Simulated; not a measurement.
```
CaPbCl2F2 (Ca on 50 % of the Pb sites, one arrangement): unfolded bands
1.0
     4.00000   -4.00000    0.00000
    -4.00000   -4.00000   -7.02400
     4.00000    4.00000   -7.02400
Ca Pb Cl F
4 4 8 8
Direct
  0.75000 0.21654 0.96654
  0.75000 0.27524 0.53426
  0.75000 0.78426 0.02524
  0.25000 0.03292 0.78292
  0.25000 0.98168 0.23291
  0.25000 0.48291 0.73168
  0.75000 0.73039 0.48039
  0.25000 0.51390 0.26390
  0.75000 0.44170 0.19170
  0.25000 0.19117 0.46176
  0.25000 0.71176 0.94117
  0.75000 0.94921 0.69921
  0.25000 0.29718 0.04718
  0.75000 0.06523 0.29996
  0.75000 0.54996 0.81523
  0.25000 0.80600 0.55600
  0.50851 0.48963 0.50101
  0.99166 0.24230 0.75204
  0.99149 0.75101 0.23963
  0.50834 0.00204 0.99230
  0.50851 0.75101 0.23963
  0.99149 0.48963 0.50101
  0.99166 0.00204 0.99230
  0.50834 0.24230 0.75204
# method: DFT, PBE, plane-wave PAW, default files, scalar-relativistic
# program: unnamed code
# settings of one run: cutoff 420 eV, 4×4×4 k-mesh, Fermi-Dirac occupations, smearing width 0.02 eV, photon energies (21.2, 60, 1486.7, 2150, 5950) eV, gaussian fwhm 0.2 eV, lorentzian fwhm at zero 0.1 eV, sample temperature 20 K, light linear, emission gaussian fwhm 0.5 eV, DOS method Gaussian, spectral half width 0.2 eV, supercell matrix ([1, -1, 0], [-1, -1, -1], [1, 1, -1]), primitive lattice ([4.0, 0.0, 0.0], [0.0, 4.0, 0.0], [0.0, 0.0, 7.024]) Å, paw, PAW set soft 2
# cost: 2 runs, 2.3 min in all on 8 threads of Arm Neoverse V2, shared host (the runs of this entry)
# notes: The structure was built from a prototype and need not be the compound’s stable phase. At 1486.7 eV the valence spectrum has its highest listed peaks within 13 eV at 0.8 eV (Cl 3p) and 12.9 eV (Cl 3s), and the deeper Pb 5d line at 14.9 eV is higher still (without the spin–orbit splitting that a measurement shows). Spin–orbit coupling is left out, which matters for the heavy atoms here. Semilocal Kohn–Sham gaps are too small.
# least gap of the main run, on its meshes and path: 4.30 eV
# valence top among the solved points: 0.00 eV, weight 0.49 at (0.50, 0.00, 0.00) of the small cell's zone
# conduction bottom among the solved points: 4.30 eV, weight 0.42 at (0.50, 0.00, 0.50) of the small cell's zone
# weight of the stored levels near the edges (6 eV each way at most) held by levels of under half a state: 68 %, in 32.6 levels a point
# strongest listed peak within 13 eV of the zero, at 1486.7 eV: 12.9 eV binding, mostly Cl 3s
# strongest listed peak within 13 eV of the zero, at 21.2 eV: 0.8 eV binding, mostly Cl 3p
```

[Logs are printed without paths, hosts, clocks, repeated set-up lines and the standing remarks that a program may print on its own settings, such as how far it seeks lower states.]

[Hosts, paths, dates, database ids (printed as entryN), source tags and the programs' standing remarks are cut or masked in the printed files.]

[Maps of the electrostatic potential energy from the program leave out the sawtooth potential of an applied field or a dipole correction, so their vacuum need not be flat; work functions include it.]
